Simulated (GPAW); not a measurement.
Planning a run of GPAW 26.7.0 on CaBr2 (1T monolayer). The input:

```python
import json
import numpy as np
from gpaw.mpi import world
from gpaw import GPAW

calc = GPAW('gs.gpw').fixed_density(kpts={'size': (9, 9, 1), 'gamma': True},
    nbands=77,
    convergence={'bands': 66},
    txt='nscf.txt')
calc.write('full.gpw', mode='all')
res = {}
kpts = calc.get_ibz_k_points()
res['kpts'] = kpts
res['eigenvalues'] = [calc.get_eigenvalues(kpt=k) for k in range(len(kpts))]
res['n_electrons'] = calc.get_number_of_electrons()

if world.rank == 0:
    with open('result.json', 'w') as f:
        json.dump(res, f, default=lambda x: x.tolist())
```

```sh
mpirun -n 4 gpaw python run.py
```

The stored states that it reads are on a 9×9×1 mesh. The cell holds 3 atoms: 1 Ca and 2 Br. Cell: a = 4.120 Å, b = 4.120 Å, c = 14.400 Å, α = 90.0°, β = 90.0°, γ = 120.0°. Vacuum lies along c.

Question: Estimate wall time and host memory on 4 MPI ranks of Arm Neoverse V1, shared host.

It took 29 s; on shared hardware allow 15 s to 59 s. Peak host memory was 0.9 GiB.

[Paths, hosts, dates, memory and timing lines, banners, echoed tables and standing remarks are left out of the program output.]

[Logs are printed without paths, hosts, clocks, repeated set-up lines and the standing remarks that a program may print on its own settings, such as how far it seeks lower states.]

[Runs of the session that timed out or met a known fault of the program may be left out.]

[Hosts, paths, dates, database ids (printed as entryN), source tags and the programs' standing remarks are cut or masked in the printed files.]
